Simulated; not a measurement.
# Simulated STM of honeycomb InSb on Pd(111), part 3 of 4

Wanted: filled- and empty-state images of honeycomb InSb on Pd(111).

Plane-wave DFT, PBE-D3(BJ), built-in PAW (the session's first sound run).

So far, work function, upper face (eV): step 2 (relaxing the slab) 4.17; step 3 (images and spectra) 4.18.

## Step 4: Another functional: hamiltonian.xc = "rpbe"

This step: plane-wave DFT, RPBE, built-in PAW; Tersoff-Hamann images, but for the change named below.

The geometry is kept and the functional is RPBE; other changes against the main runs: but for the change named below files and no dispersion term, which doesn't act on the electrons.

Input file input.yaml:

```yaml
crystal:
  lattice:
    - [4.65, 0.0, 0.0]
    - [-2.325, 4.0270181276, 0.0]
    - [0.0, 0.0, 26.7876776414]
  atoms:
    - { symbol: Pd, position: [0.0, 0.0, 0.3173100749] }
    - { symbol: Pd, position: [0.3333333333, 0.6666666667, 0.3173100749] }
    - { symbol: Pd, position: [0.6666666667, 0.3333333333, 0.3173100749] }
    - { symbol: Pd, position: [0.0, 0.33333333, 0.4011505846] }
    - { symbol: Pd, position: [0.33333333, 0.0, 0.4011505846] }
    - { symbol: Pd, position: [0.66666667, 0.66666667, 0.4011505846] }
    - { symbol: Pd, position: [-0.0066625758, 0.6663567468, 0.4872515374] }
    - { symbol: Pd, position: [0.3336432532, 0.3269806773, 0.4872515374] }
    - { symbol: Pd, position: [0.6730193227, 0.0066625758, 0.4872515374] }
    - { symbol: Pd, position: [0.0, 0.0, 0.5786053966] }
    - { symbol: Pd, position: [0.3333333333, 0.6666666667, 0.5671045847] }
    - { symbol: Pd, position: [0.6666666667, 0.3333333333, 0.5820206657] }
    - { symbol: Sb, position: [0.6666666667, 0.3333333333, 0.683373911] }
    - { symbol: In, position: [0.3333333333, 0.6666666667, 0.6625106242] }
kpoints:
  mp_grid: { grid: [18, 18, 1] }
hamiltonian:
  xc: rpbe
scf:
  occupations: { method: fermi_dirac, width: 0.05 }
  convergence: { dr2_threshold: 1.0e-09 }
  n_extra_bands: 28
efield:
  axis: 3
  dipole_correction: true
  ramp_position: 0.97
  ramp_width: 0.06
output:
  band_densities: [{ e_range: [-0.4, 0] }, { e_range: [0, 0.4] }]
  write_potential: true
  write_density: true
  volumetric_format: npy
```

The run is started by

```
dft run input.yaml --threads 4 --pin off --max-ram 12288MiB --backend cpu --events-out ev --progress --plain --runs-dir out
```

Numbers of over 12 decimals in the logs are rounded to 6 here.

Log:

```text
[...]
Crystal: 14 atoms, lattice volume = 501.616 Å³
Basis set: ecut = 420 eV, 9863 PW (Γ)
Bands: 150, of which v1, the nominal top of the filled ones, is band 122 counted from 1 (121 counted from 0)
Symmetry: 3 space group operations
[...]
k-points: 56 of 324 (time reversal used)
[...]
SCF iter   1: F=—  HF=-95864.212092 eV  |F-HF|=—  |Δ(HF+E_count)|=         —  Δρ=1.09e-2  dr2=5.29e0  ethr=1.77e-3  p=0.127 e·Å  D=4.59e-2 V/Å  ΔV_dip=-1.23 eV  dr2_dipole=9.61e-1  V_vac-E_F(+/−)=3.70/4.93 eV  ⟨swp⟩=8.6  Hψ=38520  notcnv=0  defer=423
[...]
SCF iter  14: F=-95864.061689 eV  HF=-95864.061689 eV  |F-HF|=4.22e-10  |Δ(HF+E_count)|=  3.49e-10  Δρ=2.11e-7  dr2=3.79e-10  ethr=1.00e-12  p=0.106 e·Å  D=3.84e-2 V/Å  ΔV_dip=-1.03 eV  dr2_dipole=7.73e-12  V_vac-E_F(+/−)=4.07/5.10 eV  ⟨swp⟩=15.8  Hψ=34148  notcnv=0
SCF 1 converged in 14 iterations: F = -95864.061689 eV  dr2 = 3.79e-10
[...]
SCF converged after 14 iterations
Free energy (F): -95864.061689 eV
[...]
Internal energy: -95863.879803 eV  (E = F + TS)
E sigma→0 (E₀):  -95863.970746 eV
Entropy (-TS):   -0.181886 eV (-12.992 meV/atom)
Fermi energy:    5.691935 eV
Dipole field:    D = 0.038358 V/Å  (p = 0.106334 e·Å, saw-weighted, corrected)
Work function:   Φ+ = 4.0687 eV   Φ− = 5.0962 eV
[...]
--- Band table (eV; the first three rows and the last of 56) ---
  k-point 0: bands = [... 118 lower, 5.3235, 5.3601, 5.3601, 5.4800, 5.4800, 5.5735, 5.5735, 6.0976, ... 24 higher]
  k-point 1: bands = [... 118 lower, 5.3125, 5.3602, 5.3831, 5.4591, 5.5133, 5.5486, 5.5835, 6.3945, ... 24 higher]
  k-point 2: bands = [... 118 lower, 5.3021, 5.3646, 5.4406, 5.5018, 5.5655, 5.6478, 5.6608, 6.8695, ... 24 higher]
  k-point 55: bands = [... 118 lower, 5.2644, 5.2963, 5.3084, 5.3158, 5.4017, 5.5466, 5.5795, 5.6409, ... 24 higher]
--- Band densities, each state counted as filled ---
  window                                       electrons  max residual (eV)  cut levels
  e_range: [-0.4, 0]                           11.024691             2.9e-6           0
  e_range: [0, 0.4]                             5.160494             1.8e-5           0
```

Elapsed: 3.4 min, on 4 threads of Arm Neoverse V2, shared host; peak memory 4.5 GiB.

This step gave:

```yaml
energy_at_zero_smearing: -95863.9707 eV
work_function_upper_face: 4.069 eV
work_function_lower_face: 5.096 eV
dipole_along_the_normal: 0.1063 e·Å
decay_constant_at_minus_0p4_v: 1.128 Å⁻¹
decay_constant_at_plus_0p4_v: 1.102 Å⁻¹
step_between_the_vacuum_levels: -1.028 eV
```

Tip height over the top atom over a1 and a2. Constant current at the density 8.538e-05 e/Å^3, sample bias -0.4 V.

Ten even steps from '0' (2.50 Å) to '9' (3.31 Å):
```
0123455555543210
1223344444332211
3333333333333333
4433333333344444
5543333334556666
6543333345667777
6543333456788887
7543334577899987
6543345678999987
6533356789999987
5433457899999986
4323467899999876
3223467899998764
1113467888887643
0013466777776431
0013456676654310
```
Columns: a1 from 0 to 0.938; rows upwards: a2 from 0 to 0.938.

Tip height over the top atom over a1 and a2. Constant current at the density 1.080e-04 e/Å^3, sample bias +0.4 V.

Ten even steps from '0' (1.88 Å) to '9' (3.40 Å):
```
1234566776654321
3334556665543333
4444455554444444
5554444444555666
6655444455667777
7665444566778887
7765445677888888
7765456778999998
7654456789999998
7654567899999998
6544567899999987
5434578899999887
4334678899998876
3234678899988764
1134677888877643
0134567777765431
```
Columns: a1 from 0 to 0.938; rows upwards: a2 from 0 to 0.938.

The work function comes to 4.07 eV, -0.11 eV from the first level.

## Step 5: Another functional: hamiltonian.xc = "r2scan"

This step: plane-wave DFT, r2SCAN, built-in PAW; Tersoff-Hamann images, but for the change named below.

The geometry is kept and the functional is r2SCAN; other changes against the main runs: but for the change named below files, cutoff 420 → 500 and no dispersion term, which doesn't act on the electrons.

Changes to input.yaml since step 4:

```diff
@@ -23,3 +23,3 @@
 hamiltonian:
-  xc: rpbe
+  xc: r2scan
 scf:
```

Log:

```text
[...]
Crystal: 14 atoms, lattice volume = 501.616 Å³
Basis set: ecut = 500 eV, 12811 PW (Γ), exchange–correlation on 144×144×800 points (64 copies of the dense FFT grid, shifted against one another)
Bands: 150, of which v1, the nominal top of the filled ones, is band 122 counted from 1 (121 counted from 0)
Symmetry: 3 space group operations
[...]
k-points: 56 of 324 (time reversal used)
[...]
SCF iter   1: F=—  HF=-95937.722824 eV  |F-HF|=—  |Δ(HF+E_count)|=         —  Δρ=1.48e-2  dr2=3.79e0  dr2_τ=1.57e-1  ethr=1.77e-3  p=0.127 e·Å  D=4.58e-2 V/Å  ΔV_dip=-1.23 eV  dr2_dipole=5.46e-1  V_vac-E_F(+/−)=4.09/5.32 eV  ⟨swp⟩=7.8  Hψ=38283  notcnv=0  defer=604
[...]
SCF iter  19: F=-95937.754129 eV  HF=-95937.754129 eV  |F-HF|=2.91e-10  |Δ(HF+E_count)|=  6.84e-10  Δρ=1.46e-7  dr2=3.64e-10  dr2_τ=7.75e-12  ethr=1.00e-12  p=0.102 e·Å  D=3.67e-2 V/Å  ΔV_dip=-0.98 eV  dr2_dipole=6.43e-11  V_vac-E_F(+/−)=4.31/5.29 eV  ⟨swp⟩=5.3  Hψ=21968  notcnv=0
SCF 1 converged in 19 iterations: F = -95937.754129 eV  dr2 = 3.64e-10
[...]
SCF converged after 19 iterations
an eigenvalue changed by more than its tolerance at an iteration that met the thresholds in force, so the SCF went on 2 times, its first undamped step at iteration 16: the last check found none over its tolerance
Free energy (F): -95937.754129 eV
[...]
Internal energy: -95937.587359 eV  (E = F + TS)
E sigma→0 (E₀):  -95937.670744 eV
Entropy (-TS):   -0.166771 eV (-11.912 meV/atom)
Fermi energy:    5.437737 eV
Dipole field:    D = 0.036717 V/Å  (p = 0.101783 e·Å, saw-weighted, corrected)
Work function:   Φ+ = 4.3098 eV   Φ− = 5.2933 eV
[...]
--- Band table (eV; the first three rows and the last of 56) ---
  k-point 0: bands = [... 118 lower, 5.0505, 5.0815, 5.0815, 5.2089, 5.2089, 5.2906, 5.2906, 6.0175, ... 24 higher]
  k-point 1: bands = [... 118 lower, 5.0344, 5.0821, 5.1092, 5.1892, 5.2395, 5.2894, 5.3091, 6.2987, ... 24 higher]
  k-point 2: bands = [... 118 lower, 5.0271, 5.0898, 5.1668, 5.2320, 5.3018, 5.3965, 5.4072, 6.7806, ... 24 higher]
  k-point 55: bands = [... 118 lower, 4.9939, 5.0167, 5.0305, 5.1122, 5.1383, 5.2968, 5.2978, 5.3681, ... 24 higher]
--- Band densities, each state counted as filled ---
  window                                       electrons  max residual (eV)  cut levels
  e_range: [-0.4, 0]                           10.283951             2.4e-6           0
  e_range: [0, 0.4]                             4.907407             1.1e-5           0
```

It took 8.2 min on 4 threads; peak memory 6.5 GiB; 32 min of CPU time.

This step gave:

| Property | Result |
| --- | --- |
| energy at zero smearing | -95937.6707 eV |
| work function, upper face | 4.310 eV |
| work function, lower face | 5.293 eV |
| dipole along the normal | 0.1018 e·Å |
| decay constant at -0.4 V | 1.192 Å⁻¹ |
| decay constant at +0.4 V | 1.154 Å⁻¹ |
| step between the vacuum levels | -0.9836 eV |

Tip height over the top atom over a1 and a2. Constant current at the density 6.309e-05 e/Å^3, sample bias -0.4 V.

Ten even steps from '_' (2.56 Å) to '@' (3.31 Å):
```
____..::--==++++++++++++==--::..____
....::::----==========----::::......
::::::::----------------::::::::::::
------------------------------------
====--------::::--------======++++==
++++==----::::::----==++++**********
**++==----::::----==++****########**
**++==----------==++**####%%%%%%####
**++==--------==++**##%%%%@@@@%%%%##
**++==------==++**##%%@@@@@@@@@@%%##
**++--------++**##%%@@@@@@@@@@@@%%##
++==--::--==++**##%%@@@@@@@@@@%%##**
==--::::--==**##%%@@@@@@@@@@@@%%##**
--::::::--==**##%%@@@@@@@@@@%%##**==
::....::--++**##%%%%@@@@%%%%##**++--
..__..::--++**####%%%%%%####**++--::
____..::--==****########****==--::..
____..::--==++**********++==--::..__
```
Columns: a1 from 0 to 0.944; rows upwards: a2 from 0 to 0.944.

Tip height over the top atom over a1 and a2. Constant current at the density 7.479e-05 e/Å^3, sample bias +0.4 V.

Values in Å, 12 rows by 16 columns, each cell a mean:
```
2.33 2.41 2.53 2.65 2.76 2.85 2.91 2.94 2.93 2.90 2.83 2.74 2.63 2.51 2.39 2.32
2.54 2.56 2.60 2.66 2.71 2.76 2.79 2.80 2.78 2.74 2.69 2.64 2.60 2.56 2.54 2.54
2.79 2.75 2.71 2.68 2.67 2.66 2.66 2.67 2.68 2.69 2.72 2.75 2.79 2.81 2.82 2.81
2.93 2.86 2.78 2.71 2.65 2.63 2.63 2.66 2.73 2.80 2.87 2.94 2.98 3.00 3.00 2.98
3.03 2.94 2.83 2.73 2.66 2.64 2.69 2.79 2.91 3.00 3.09 3.14 3.17 3.18 3.16 3.11
3.06 2.95 2.82 2.72 2.67 2.70 2.80 2.93 3.05 3.15 3.22 3.26 3.28 3.26 3.23 3.16
3.04 2.90 2.77 2.69 2.71 2.81 2.95 3.08 3.20 3.27 3.32 3.35 3.34 3.31 3.25 3.17
2.97 2.82 2.70 2.67 2.75 2.90 3.04 3.16 3.27 3.33 3.36 3.37 3.35 3.30 3.22 3.12
2.81 2.66 2.60 2.66 2.81 2.97 3.11 3.22 3.30 3.34 3.36 3.34 3.30 3.23 3.12 2.99
2.63 2.51 2.53 2.67 2.85 3.00 3.13 3.22 3.29 3.31 3.31 3.27 3.21 3.12 2.99 2.83
2.37 2.34 2.48 2.67 2.85 2.99 3.10 3.17 3.21 3.21 3.19 3.13 3.04 2.91 2.75 2.55
2.22 2.30 2.48 2.67 2.82 2.95 3.03 3.09 3.11 3.09 3.05 2.97 2.85 2.70 2.52 2.33
```
Columns: a1 from 0 to 0.944; rows upwards: a2 from 0 to 0.944.

The work function comes to 4.31 eV, +0.13 eV from the first level.

## Step 6: Varying the input

This step: plane-wave DFT, PBE-D3(BJ), built-in PAW; Tersoff-Hamann images.

A run with a changed input: it repeats the earlier run that gave the images with kpoints.mp_grid.grid from [18, 18, 1] to [4, 4, 1]; its output block differs too.

Changes to input.yaml since step 5:

```diff
@@ -21,5 +21,6 @@
 kpoints:
-  mp_grid: { grid: [18, 18, 1] }
+  mp_grid: { grid: [4, 4, 1] }
 hamiltonian:
-  xc: r2scan
+  xc: pbe
+  dispersion: d3bj
 scf:
```

Log:

```text
[...]
Crystal: 14 atoms, lattice volume = 501.616 Å³
Basis set: ecut = 420 eV, 9863 PW (Γ)
Bands: 150, of which v1, the nominal top of the filled ones, is band 122 counted from 1 (121 counted from 0)
Symmetry: 3 space group operations
[...]
k-points: 4 of 16 (time reversal used)
[...]
SCF iter   1: F=—  HF=-95761.968637 eV  |F-HF|=—  |Δ(HF+E_count)|=         —  Δρ=1.01e-2  dr2=5.34e0  ethr=1.77e-3  p=0.127 e·Å  D=4.59e-2 V/Å  ΔV_dip=-1.23 eV  dr2_dipole=8.98e-1  V_vac-E_F(+/−)=3.76/4.99 eV  ⟨swp⟩=8.2  Hψ=2719  notcnv=0  defer=40
[...]
SCF iter  16: F=-95761.793367 eV  HF=-95761.793367 eV  |F-HF|=1.75e-10  |Δ(HF+E_count)|=  7.42e-10  Δρ=1.64e-7  dr2=2.63e-10  ethr=1.00e-12  p=0.111 e·Å  D=3.99e-2 V/Å  ΔV_dip=-1.07 eV  dr2_dipole=9.44e-13  V_vac-E_F(+/−)=4.20/5.27 eV  ⟨swp⟩=14.5  Hψ=2224  notcnv=0
SCF 1 converged in 16 iterations: F = -95761.793367 eV  dr2 = 2.63e-10
[...]
SCF converged after 16 iterations
Free energy (F): -95761.793367 eV
[...]
Internal energy: -95761.613524 eV  (E = F + TS)
E sigma→0 (E₀):  -95761.703446 eV
Entropy (-TS):   -0.179843 eV (-12.846 meV/atom)
Fermi energy:    5.549474 eV
Dipole field:    D = 0.039946 V/Å  (p = 0.110733 e·Å, saw-weighted, corrected)
Work function:   Φ+ = 4.1969 eV   Φ− = 5.2669 eV
[...]
--- Band table (eV) ---
  k-point 0: bands = [... 118 lower, 5.2055, 5.2549, 5.2549, 5.3556, 5.3556, 5.4511, 5.4511, 5.9522, ... 24 higher]
  k-point 1: bands = [... 118 lower, 5.2702, 5.3154, 5.3695, 5.4952, 5.5978, 5.7435, 6.1149, 7.2218, ... 24 higher]
  k-point 2: bands = [... 118 lower, 5.3946, 5.4220, 5.4493, 5.6934, 5.7720, 5.8384, 5.9391, 6.0542, ... 24 higher]
  k-point 3: bands = [... 118 lower, 5.3617, 5.3933, 5.4625, 5.5044, 5.5615, 5.6150, 6.2763, 6.4029, ... 24 higher]
--- Band densities, each state counted as filled ---
  window                                       electrons  max residual (eV)  cut levels
  e_range: [-0.4, 0]                           11.750000             2.1e-6           0
  e_range: [0, 0.4]                             4.500000             6.8e-6           0
```

The job ended after 17 s (4 threads; peak memory 1.4 GiB; 51 s of CPU time).

| quantity | this run | earlier run | difference |
| --- | --- | --- | --- |
| work function, upper face (eV) | 4.197 | 4.179 | 0.018 |
| work function, lower face (eV) | 5.267 | 5.286 | -0.019 |
| dipole along the normal (e·Å) | 0.1107 | 0.1146 | -0.0038 |
| decay constant at -0.4 V (Å⁻¹) | 1.172 | 1.150 | 0.022 |
| corrugation at -0.4 V, setpoint from 3 Å (Å) | 0.9867 | 0.7906 | 0.20 |
| decay constant at +0.4 V (Å⁻¹) | 1.200 | 1.122 | 0.078 |
| corrugation at +0.4 V, setpoint from 3 Å (Å) | 1.856 | 1.370 | 0.49 |

What moves beyond 0.01 in its unit (for the dipole 0.5 % and 5e-5 e·Å, for corrugations under 0.1 Å a tenth of their size): corrugation at +0.4 V, setpoint from 3 Å (+0.487 Å), corrugation at -0.4 V, setpoint from 3 Å (+0.196 Å), decay constant at +0.4 V (+0.078 Å⁻¹), dipole along the normal (-0.00382 e·Å) and decay constant at -0.4 V (+0.022 Å⁻¹), among others.

The change shows in the results, which are not taken further.

(Part 3 of 4 ends here.)

[Logs are printed without paths, hosts, clocks, repeated set-up lines and the standing remarks that a program may print on its own settings, such as how far it seeks lower states.]

[Hosts, paths, dates, database ids (printed as entryN), source tags and the programs' standing remarks are cut or masked in the printed files.]
